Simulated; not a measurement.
# A breaking trace: apex to apex contact, between Ir (111) faces with pyramids, part 5 of 7

Aim: conductance and force as the electrodes are drawn apart.

DFT PBE, plane waves, PAW; relaxation of a junction, electrodes held but for their tips (the session's first sound run).

So far, conductance of the junction (G₀): step 3 (transmission, displacement 0 Å) 1.14; step 5 (displacement 0.3 Å) 1.01; step 7 (displacement 0.6 Å) 0.991; step 9 (displacement 0.9 Å) 0.913.

### Step 10. Relaxing the junction, displacement 1.2 Å

This step: DFT PBE, plane waves, PAW; relaxation of a junction, electrodes held but for their tips.

The electrodes are moved to a displacement of 1.2 Å, starting from the last relaxed geometry, with the added length put in thirds behind each tip atom and into one gap between the tips; the free atoms then relax.

The cell differs from the one that the last finished run ended in (c 23.159 → 23.459 Å).

input.yaml reads:

```yaml
crystal:
  lattice:
    - [8.2095097296, 0.0, 0.0]
    - [4.1047548648, 7.1096439784, 0.0]
    - [0.0, 0.0, 23.4591544189]
  atoms:
    - { symbol: Ir, position: [0.722222222, 0.722222222, 0.0] }
    - { symbol: Ir, position: [0.722222222, 0.055555556, 0.0] }
    - { symbol: Ir, position: [0.722222222, 0.388888889, 0.0] }
    - { symbol: Ir, position: [0.055555556, 0.722222222, 0.0] }
    - { symbol: Ir, position: [0.055555556, 0.055555556, 0.0] }
    - { symbol: Ir, position: [0.055555556, 0.388888889, 0.0] }
    - { symbol: Ir, position: [0.388888889, 0.722222222, 0.0] }
    - { symbol: Ir, position: [0.388888889, 0.055555556, 0.0] }
    - { symbol: Ir, position: [0.388888889, 0.388888889, 0.0] }
    - { symbol: Ir, position: [0.833333333, 0.833333333, 0.095244077] }
    - { symbol: Ir, position: [0.833333333, 0.166666667, 0.095244077] }
    - { symbol: Ir, position: [0.833333333, 0.5, 0.095244077] }
    - { symbol: Ir, position: [0.166666667, 0.833333333, 0.095244077] }
    - { symbol: Ir, position: [0.166666667, 0.166666667, 0.095244077] }
    - { symbol: Ir, position: [0.166666667, 0.5, 0.095244077] }
    - { symbol: Ir, position: [0.5, 0.833333333, 0.095244077] }
    - { symbol: Ir, position: [0.5, 0.166666667, 0.095244077] }
    - { symbol: Ir, position: [0.5, 0.5, 0.095244077] }
    - { symbol: Ir, position: [0.944444444, 0.944444444, 0.190488156] }
    - { symbol: Ir, position: [0.944444444, 0.277777778, 0.190488156] }
    - { symbol: Ir, position: [0.944444444, 0.611111111, 0.190488156] }
    - { symbol: Ir, position: [0.277777778, 0.944444444, 0.190488156] }
    - { symbol: Ir, position: [0.277777778, 0.277777778, 0.190488156] }
    - { symbol: Ir, position: [0.277777778, 0.611111111, 0.190488156] }
    - { symbol: Ir, position: [0.611111111, 0.944444444, 0.190488156] }
    - { symbol: Ir, position: [0.611111111, 0.277777778, 0.190488156] }
    - { symbol: Ir, position: [0.611111111, 0.611111111, 0.190488156] }
    - { symbol: Ir, position: [0.396575916, 0.396575916, 0.28013804] }
    - { symbol: Ir, position: [0.706848168, 0.396575916, 0.28013804] }
    - { symbol: Ir, position: [0.396575916, 0.706848168, 0.28013804] }
    - { symbol: Ir, position: [0.5, 0.5, 0.372105327] }
    - { symbol: Ir, position: [0.5, 0.5, 0.532650594] }
    - { symbol: Ir, position: [0.603424084, 0.603424084, 0.624617882] }
    - { symbol: Ir, position: [0.293151832, 0.603424084, 0.624617882] }
    - { symbol: Ir, position: [0.603424084, 0.293151832, 0.624617882] }
    - { symbol: Ir, position: [0.388888889, 0.388888889, 0.714267766] }
    - { symbol: Ir, position: [0.388888889, 0.722222222, 0.714267766] }
    - { symbol: Ir, position: [0.388888889, 0.055555556, 0.714267766] }
    - { symbol: Ir, position: [0.722222222, 0.388888889, 0.714267766] }
    - { symbol: Ir, position: [0.722222222, 0.722222222, 0.714267766] }
    - { symbol: Ir, position: [0.722222222, 0.055555556, 0.714267766] }
    - { symbol: Ir, position: [0.055555556, 0.388888889, 0.714267766] }
    - { symbol: Ir, position: [0.055555556, 0.722222222, 0.714267766] }
    - { symbol: Ir, position: [0.055555556, 0.055555556, 0.714267766] }
    - { symbol: Ir, position: [0.5, 0.5, 0.809511844] }
    - { symbol: Ir, position: [0.5, 0.833333333, 0.809511844] }
    - { symbol: Ir, position: [0.5, 0.166666667, 0.809511844] }
    - { symbol: Ir, position: [0.833333333, 0.5, 0.809511844] }
    - { symbol: Ir, position: [0.833333333, 0.833333333, 0.809511844] }
    - { symbol: Ir, position: [0.833333333, 0.166666667, 0.809511844] }
    - { symbol: Ir, position: [0.166666667, 0.5, 0.809511844] }
    - { symbol: Ir, position: [0.166666667, 0.833333333, 0.809511844] }
    - { symbol: Ir, position: [0.166666667, 0.166666667, 0.809511844] }
    - { symbol: Ir, position: [0.611111111, 0.611111111, 0.904755922] }
    - { symbol: Ir, position: [0.611111111, 0.944444444, 0.904755922] }
    - { symbol: Ir, position: [0.611111111, 0.277777778, 0.904755922] }
    - { symbol: Ir, position: [0.944444444, 0.611111111, 0.904755922] }
    - { symbol: Ir, position: [0.944444444, 0.944444444, 0.904755922] }
    - { symbol: Ir, position: [0.944444444, 0.277777778, 0.904755922] }
    - { symbol: Ir, position: [0.277777778, 0.611111111, 0.904755922] }
    - { symbol: Ir, position: [0.277777778, 0.944444444, 0.904755922] }
    - { symbol: Ir, position: [0.277777778, 0.277777778, 0.904755922] }
kpoints:
  mp_grid: { grid: [2, 2, 1] }
scf:
  occupations: { method: fermi_dirac, width: 0.1 }
hamiltonian:
  xc: pbe
relax:
  constraints:
    - { sites: [0, 1, 2, 3, 4, 5, 6, 7, 8, 9, 10, 11, 12, 13, 14, 15, 16, 17, 18, 19, 20, 21, 22, 23, 24, 25, 26, 35, 36, 37, 38, 39, 40, 41, 42, 43, 44, 45, 46, 47, 48, 49, 50, 51, 52, 53, 54, 55, 56, 57, 58, 59, 60, 61] }
  f_tol: 0.05
  max_steps: 45
```

Run with:

```bash
$ dft run input.yaml --threads 16 --pin off --max-ram 61440MiB --backend cuda --events-out ev --progress --plain --runs-dir out --max-vram 78GiB
```

Numbers of over 12 decimals in the logs are rounded to 6 here.

The program printed:

```text
[...]
Crystal: 62 atoms, lattice volume = 1369.233 Å³
Basis set: ecut = 420 eV, 26797 PW (Γ), exchange–correlation on 120×120×320 points (8 copies of the dense FFT grid, shifted against one another)
Bands: 633, of which v1, the nominal top of the filled ones, is band 527 counted from 1 (526 counted from 0)
Symmetry: 12 space group operations
[...]
k-points: 2 of 4
[...]
- { symbol: Ir, position: [0.055556, 0.388889, -1.6129032305533722e-10] }
    - { symbol: Ir, position: [0.388888889, 0.722222222, -1.6129032305533722e-10] }
    - { symbol: Ir, position: [0.388889, 0.055556, -1.6129032305533722e-10] }
    - { symbol: Ir, position: [0.388889, 0.388888889, -1.6129032305533722e-10] }
[...]
- { symbol: Ir, position: [0.944444, 0.277777778, 0.904756] }
    - { symbol: Ir, position: [0.277777778, 0.611111, 0.904756] }
    - { symbol: Ir, position: [0.277777778, 0.944444444, 0.904756] }
    - { symbol: Ir, position: [0.277778, 0.277777778, 0.904756] }
[key lines of the parts left out:]
SCF converged after 7 iterations
```

Elapsed: 3.3 s, on 1 × NVIDIA GB200 with 16 threads of Arm Neoverse V2, shared host; peak memory 1.6 GiB.

The largest force component on a free atom ends at 0.011 eV/Å, under the limit of 0.05. The apex atoms end 4.01 Å apart.

### Step 11. Transmission between the leads, displacement 1.2 Å

This step: DFT PBE, plane waves, PAW; transmission of a junction between electrodes.

The transmission is computed for this geometry in the same way.

input.yaml reads:

```yaml
crystal:
  lattice:
    - [8.2095097296, 0.0, 0.0]
    - [4.1047548648, 7.1096439784, 0.0]
    - [0.0, 0.0, 23.4591544189]
  atoms:
    - { symbol: Ir, position: [0.722222222, 0.722222222, -2.0e-10] }
    - { symbol: Ir, position: [0.722222222, 0.055555556, -2.0e-10] }
    - { symbol: Ir, position: [0.722222222, 0.388888889, -2.0e-10] }
    - { symbol: Ir, position: [0.055555556, 0.722222222, -2.0e-10] }
    - { symbol: Ir, position: [0.0555555557, 0.0555555557, -2.0e-10] }
    - { symbol: Ir, position: [0.0555555557, 0.3888888887, -2.0e-10] }
    - { symbol: Ir, position: [0.388888889, 0.722222222, -2.0e-10] }
    - { symbol: Ir, position: [0.3888888887, 0.0555555557, -2.0e-10] }
    - { symbol: Ir, position: [0.388888889, 0.388888889, -2.0e-10] }
    - { symbol: Ir, position: [0.8333333333, 0.8333333333, 0.0952440773] }
    - { symbol: Ir, position: [0.833333333, 0.166666667, 0.0952440773] }
    - { symbol: Ir, position: [0.833333333, 0.5, 0.0952440773] }
    - { symbol: Ir, position: [0.166666667, 0.833333333, 0.0952440773] }
    - { symbol: Ir, position: [0.1666666667, 0.1666666667, 0.0952440773] }
    - { symbol: Ir, position: [0.166666667, 0.5, 0.0952440773] }
    - { symbol: Ir, position: [0.5, 0.833333333, 0.0952440773] }
    - { symbol: Ir, position: [0.5, 0.166666667, 0.0952440773] }
    - { symbol: Ir, position: [0.5, 0.5, 0.0952440773] }
    - { symbol: Ir, position: [0.9444444443, 0.9444444443, 0.1904881558] }
    - { symbol: Ir, position: [0.944444444, 0.277777778, 0.1904881558] }
    - { symbol: Ir, position: [0.9444444443, 0.6111111113, 0.1904881558] }
    - { symbol: Ir, position: [0.277777778, 0.944444444, 0.1904881558] }
    - { symbol: Ir, position: [0.277777778, 0.277777778, 0.1904881558] }
    - { symbol: Ir, position: [0.277777778, 0.611111111, 0.1904881558] }
    - { symbol: Ir, position: [0.6111111113, 0.9444444443, 0.1904881558] }
    - { symbol: Ir, position: [0.611111111, 0.277777778, 0.1904881558] }
    - { symbol: Ir, position: [0.611111111, 0.611111111, 0.1904881558] }
    - { symbol: Ir, position: [0.3962632739, 0.3962632739, 0.2796330113] }
    - { symbol: Ir, position: [0.7074734523, 0.3962632739, 0.2796330113] }
    - { symbol: Ir, position: [0.3962632739, 0.7074734523, 0.2796330113] }
    - { symbol: Ir, position: [0.5, 0.5, 0.3668363019] }
    - { symbol: Ir, position: [0.5, 0.5, 0.5379196198] }
    - { symbol: Ir, position: [0.6037367261, 0.6037367261, 0.6251229104] }
    - { symbol: Ir, position: [0.2925265477, 0.6037367261, 0.6251229104] }
    - { symbol: Ir, position: [0.6037367261, 0.2925265477, 0.6251229104] }
    - { symbol: Ir, position: [0.388888889, 0.388888889, 0.7142677658] }
    - { symbol: Ir, position: [0.388888889, 0.722222222, 0.7142677658] }
    - { symbol: Ir, position: [0.3888888887, 0.0555555557, 0.7142677658] }
    - { symbol: Ir, position: [0.722222222, 0.388888889, 0.7142677658] }
    - { symbol: Ir, position: [0.722222222, 0.722222222, 0.7142677658] }
    - { symbol: Ir, position: [0.722222222, 0.055555556, 0.7142677658] }
    - { symbol: Ir, position: [0.0555555557, 0.3888888887, 0.7142677658] }
    - { symbol: Ir, position: [0.055555556, 0.722222222, 0.7142677658] }
    - { symbol: Ir, position: [0.0555555557, 0.0555555557, 0.7142677658] }
    - { symbol: Ir, position: [0.5, 0.5, 0.8095118443] }
    - { symbol: Ir, position: [0.5, 0.833333333, 0.8095118443] }
    - { symbol: Ir, position: [0.5, 0.166666667, 0.8095118443] }
    - { symbol: Ir, position: [0.833333333, 0.5, 0.8095118443] }
    - { symbol: Ir, position: [0.8333333333, 0.8333333333, 0.8095118443] }
    - { symbol: Ir, position: [0.833333333, 0.166666667, 0.8095118443] }
    - { symbol: Ir, position: [0.166666667, 0.5, 0.8095118443] }
    - { symbol: Ir, position: [0.166666667, 0.833333333, 0.8095118443] }
    - { symbol: Ir, position: [0.1666666667, 0.1666666667, 0.8095118443] }
    - { symbol: Ir, position: [0.611111111, 0.611111111, 0.9047559218] }
    - { symbol: Ir, position: [0.6111111113, 0.9444444443, 0.9047559218] }
    - { symbol: Ir, position: [0.611111111, 0.277777778, 0.9047559218] }
    - { symbol: Ir, position: [0.9444444443, 0.6111111113, 0.9047559218] }
    - { symbol: Ir, position: [0.9444444443, 0.9444444443, 0.9047559218] }
    - { symbol: Ir, position: [0.944444444, 0.277777778, 0.9047559218] }
    - { symbol: Ir, position: [0.277777778, 0.611111111, 0.9047559218] }
    - { symbol: Ir, position: [0.277777778, 0.944444444, 0.9047559218] }
    - { symbol: Ir, position: [0.277777778, 0.277777778, 0.9047559218] }
kpoints:
  mp_grid: { grid: [4, 4, 1] }
scf:
  occupations: { method: fermi_dirac, width: 0.1 }
hamiltonian:
  xc: pbe
output:
  transmission:
    leads: [[53, 0]]
    e_range: [-0.42, 0.42]
    de: 0.035
    kmesh: [4, 4]
  write_potential: true
  write_density: true
  volumetric_format: npy
```

The program printed:

```text
[...]
Crystal: 62 atoms, lattice volume = 1369.233 Å³
Basis set: ecut = 420 eV, 26797 PW (Γ)
Bands: 633, of which v1, the nominal top of the filled ones, is band 527 counted from 1 (526 counted from 0)
Symmetry: 12 space group operations
[...]
k-points: 4 of 16
[...]
transmission: 160 of 160 steps passed
[...]
SCF converged after 11 iterations
[...]
--- Transmission ---
  basis      : 511 plane waves across, 40 finite elements along
  points     : 4, standing for a mesh of 4 x 4
  on the GPU : 4 of these points
[...]
filled         : 34.8 meV under the level at which it is neutral
    channels       : 1.325000e1 a spin
[...]
junction   : crystal 0 to crystal 0, -0.42 to 20.81 Å
    transmission   : 7.333240e-1 a spin
[...]
resistance     : 9.6702e-3 Ω µm² beyond half of each lead's own
```

Elapsed: 79 s, on 1 × NVIDIA GB200 with 16 threads; peak memory 6.2 GiB.

The conductance is 0.735 G₀. The conductance is 0.81 times that of the last run that gave one. The lead's Hamiltonian steps by 42.6 meV, which the program calls too much for a lead. The largest term of the program's error estimate is 56 %, from band edges of the leads and from resonances.

### Step 12. Relaxing the junction, displacement 1.5 Å

This step: DFT PBE, plane waves, PAW; relaxation of a junction, electrodes held but for their tips.

The electrodes are moved to a displacement of 1.5 Å, starting from the last relaxed geometry, with the added length put in thirds behind each tip atom and into one gap between the tips; the free atoms then relax.

The cell differs from the one that the last finished run ended in (c 23.459 → 23.759 Å).

input.yaml reads:

```yaml
crystal:
  lattice:
    - [8.2095097296, 0.0, 0.0]
    - [4.1047548648, 7.1096439784, 0.0]
    - [0.0, 0.0, 23.7591544189]
  atoms:
    - { symbol: Ir, position: [0.722222222, 0.722222222, 0.0] }
    - { symbol: Ir, position: [0.722222222, 0.055555556, 0.0] }
    - { symbol: Ir, position: [0.722222222, 0.388888889, 0.0] }
    - { symbol: Ir, position: [0.055555556, 0.722222222, 0.0] }
    - { symbol: Ir, position: [0.055555556, 0.055555556, 0.0] }
    - { symbol: Ir, position: [0.055555556, 0.388888889, 0.0] }
    - { symbol: Ir, position: [0.388888889, 0.722222222, 0.0] }
    - { symbol: Ir, position: [0.388888889, 0.055555556, 0.0] }
    - { symbol: Ir, position: [0.388888889, 0.388888889, 0.0] }
    - { symbol: Ir, position: [0.833333333, 0.833333333, 0.094041458] }
    - { symbol: Ir, position: [0.833333333, 0.166666667, 0.094041458] }
    - { symbol: Ir, position: [0.833333333, 0.5, 0.094041458] }
    - { symbol: Ir, position: [0.166666667, 0.833333333, 0.094041458] }
    - { symbol: Ir, position: [0.166666667, 0.166666667, 0.094041458] }
    - { symbol: Ir, position: [0.166666667, 0.5, 0.094041458] }
    - { symbol: Ir, position: [0.5, 0.833333333, 0.094041458] }
    - { symbol: Ir, position: [0.5, 0.166666667, 0.094041458] }
    - { symbol: Ir, position: [0.5, 0.5, 0.094041458] }
    - { symbol: Ir, position: [0.944444444, 0.944444444, 0.188082917] }
    - { symbol: Ir, position: [0.944444444, 0.277777778, 0.188082917] }
    - { symbol: Ir, position: [0.944444444, 0.611111111, 0.188082917] }
    - { symbol: Ir, position: [0.277777778, 0.944444444, 0.188082917] }
    - { symbol: Ir, position: [0.277777778, 0.277777778, 0.188082917] }
    - { symbol: Ir, position: [0.277777778, 0.611111111, 0.188082917] }
    - { symbol: Ir, position: [0.611111111, 0.944444444, 0.188082917] }
    - { symbol: Ir, position: [0.611111111, 0.277777778, 0.188082917] }
    - { symbol: Ir, position: [0.611111111, 0.611111111, 0.188082917] }
    - { symbol: Ir, position: [0.396263274, 0.396263274, 0.276102166] }
    - { symbol: Ir, position: [0.707473452, 0.396263274, 0.276102166] }
    - { symbol: Ir, position: [0.396263274, 0.707473452, 0.276102166] }
    - { symbol: Ir, position: [0.5, 0.5, 0.36641327] }
    - { symbol: Ir, position: [0.5, 0.5, 0.539545272] }
    - { symbol: Ir, position: [0.603736726, 0.603736726, 0.629856375] }
    - { symbol: Ir, position: [0.292526548, 0.603736726, 0.629856375] }
    - { symbol: Ir, position: [0.603736726, 0.292526548, 0.629856375] }
    - { symbol: Ir, position: [0.388888889, 0.388888889, 0.717875624] }
    - { symbol: Ir, position: [0.388888889, 0.722222222, 0.717875624] }
    - { symbol: Ir, position: [0.388888889, 0.055555556, 0.717875624] }
    - { symbol: Ir, position: [0.722222222, 0.388888889, 0.717875624] }
    - { symbol: Ir, position: [0.722222222, 0.722222222, 0.717875624] }
    - { symbol: Ir, position: [0.722222222, 0.055555556, 0.717875624] }
    - { symbol: Ir, position: [0.055555556, 0.388888889, 0.717875624] }
    - { symbol: Ir, position: [0.055555556, 0.722222222, 0.717875624] }
    - { symbol: Ir, position: [0.055555556, 0.055555556, 0.717875624] }
    - { symbol: Ir, position: [0.5, 0.5, 0.811917083] }
    - { symbol: Ir, position: [0.5, 0.833333333, 0.811917083] }
    - { symbol: Ir, position: [0.5, 0.166666667, 0.811917083] }
    - { symbol: Ir, position: [0.833333333, 0.5, 0.811917083] }
    - { symbol: Ir, position: [0.833333333, 0.833333333, 0.811917083] }
    - { symbol: Ir, position: [0.833333333, 0.166666667, 0.811917083] }
    - { symbol: Ir, position: [0.166666667, 0.5, 0.811917083] }
    - { symbol: Ir, position: [0.166666667, 0.833333333, 0.811917083] }
    - { symbol: Ir, position: [0.166666667, 0.166666667, 0.811917083] }
    - { symbol: Ir, position: [0.611111111, 0.611111111, 0.905958541] }
    - { symbol: Ir, position: [0.611111111, 0.944444444, 0.905958541] }
    - { symbol: Ir, position: [0.611111111, 0.277777778, 0.905958541] }
    - { symbol: Ir, position: [0.944444444, 0.611111111, 0.905958541] }
    - { symbol: Ir, position: [0.944444444, 0.944444444, 0.905958541] }
    - { symbol: Ir, position: [0.944444444, 0.277777778, 0.905958541] }
    - { symbol: Ir, position: [0.277777778, 0.611111111, 0.905958541] }
    - { symbol: Ir, position: [0.277777778, 0.944444444, 0.905958541] }
    - { symbol: Ir, position: [0.277777778, 0.277777778, 0.905958541] }
kpoints:
  mp_grid: { grid: [2, 2, 1] }
scf:
  occupations: { method: fermi_dirac, width: 0.1 }
hamiltonian:
  xc: pbe
relax:
  constraints:
    - { sites: [0, 1, 2, 3, 4, 5, 6, 7, 8, 9, 10, 11, 12, 13, 14, 15, 16, 17, 18, 19, 20, 21, 22, 23, 24, 25, 26, 35, 36, 37, 38, 39, 40, 41, 42, 43, 44, 45, 46, 47, 48, 49, 50, 51, 52, 53, 54, 55, 56, 57, 58, 59, 60, 61] }
  f_tol: 0.05
  max_steps: 45
```

The program printed:

```text
[...]
Crystal: 62 atoms, lattice volume = 1386.743 Å³
Basis set: ecut = 420 eV, 27121 PW (Γ), exchange–correlation on 120×120×320 points (8 copies of the dense FFT grid, shifted against one another)
Bands: 633, of which v1, the nominal top of the filled ones, is band 527 counted from 1 (526 counted from 0)
Symmetry: 12 space group operations
[...]
k-points: 2 of 4
[...]
- { symbol: Ir, position: [0.055556, 0.055556, 1.612905105173903e-11] }
    - { symbol: Ir, position: [0.055556, 0.388889, 1.612905105173903e-11] }
    - { symbol: Ir, position: [0.388888889, 0.722222222, 1.612905105173903e-11] }
    - { symbol: Ir, position: [0.388889, 0.055556, 1.612905105173903e-11] }
[...]
- { symbol: Ir, position: [0.944444, 0.277777778, 0.905959] }
    - { symbol: Ir, position: [0.277777778, 0.611111, 0.905959] }
    - { symbol: Ir, position: [0.277777778, 0.944444444, 0.905959] }
    - { symbol: Ir, position: [0.277778, 0.277777778, 0.905959] }
[key lines of the parts left out:]
SCF converged after 7 iterations
```

It took 3.6 s on 1 × NVIDIA GB200 with 16 threads; peak memory 1.5 GiB; 8.5 s of CPU time.

The largest force component on a free atom ends at 0.013 eV/Å, under the limit of 0.05. The apex atoms end 4.34 Å apart.

(Continued in part 6 of 7.)

[Logs are printed without paths, hosts, clocks, repeated set-up lines and the standing remarks that a program may print on its own settings, such as how far it seeks lower states.]

[Hosts, paths, dates, database ids (printed as entryN), source tags and the programs' standing remarks are cut or masked in the printed files.]
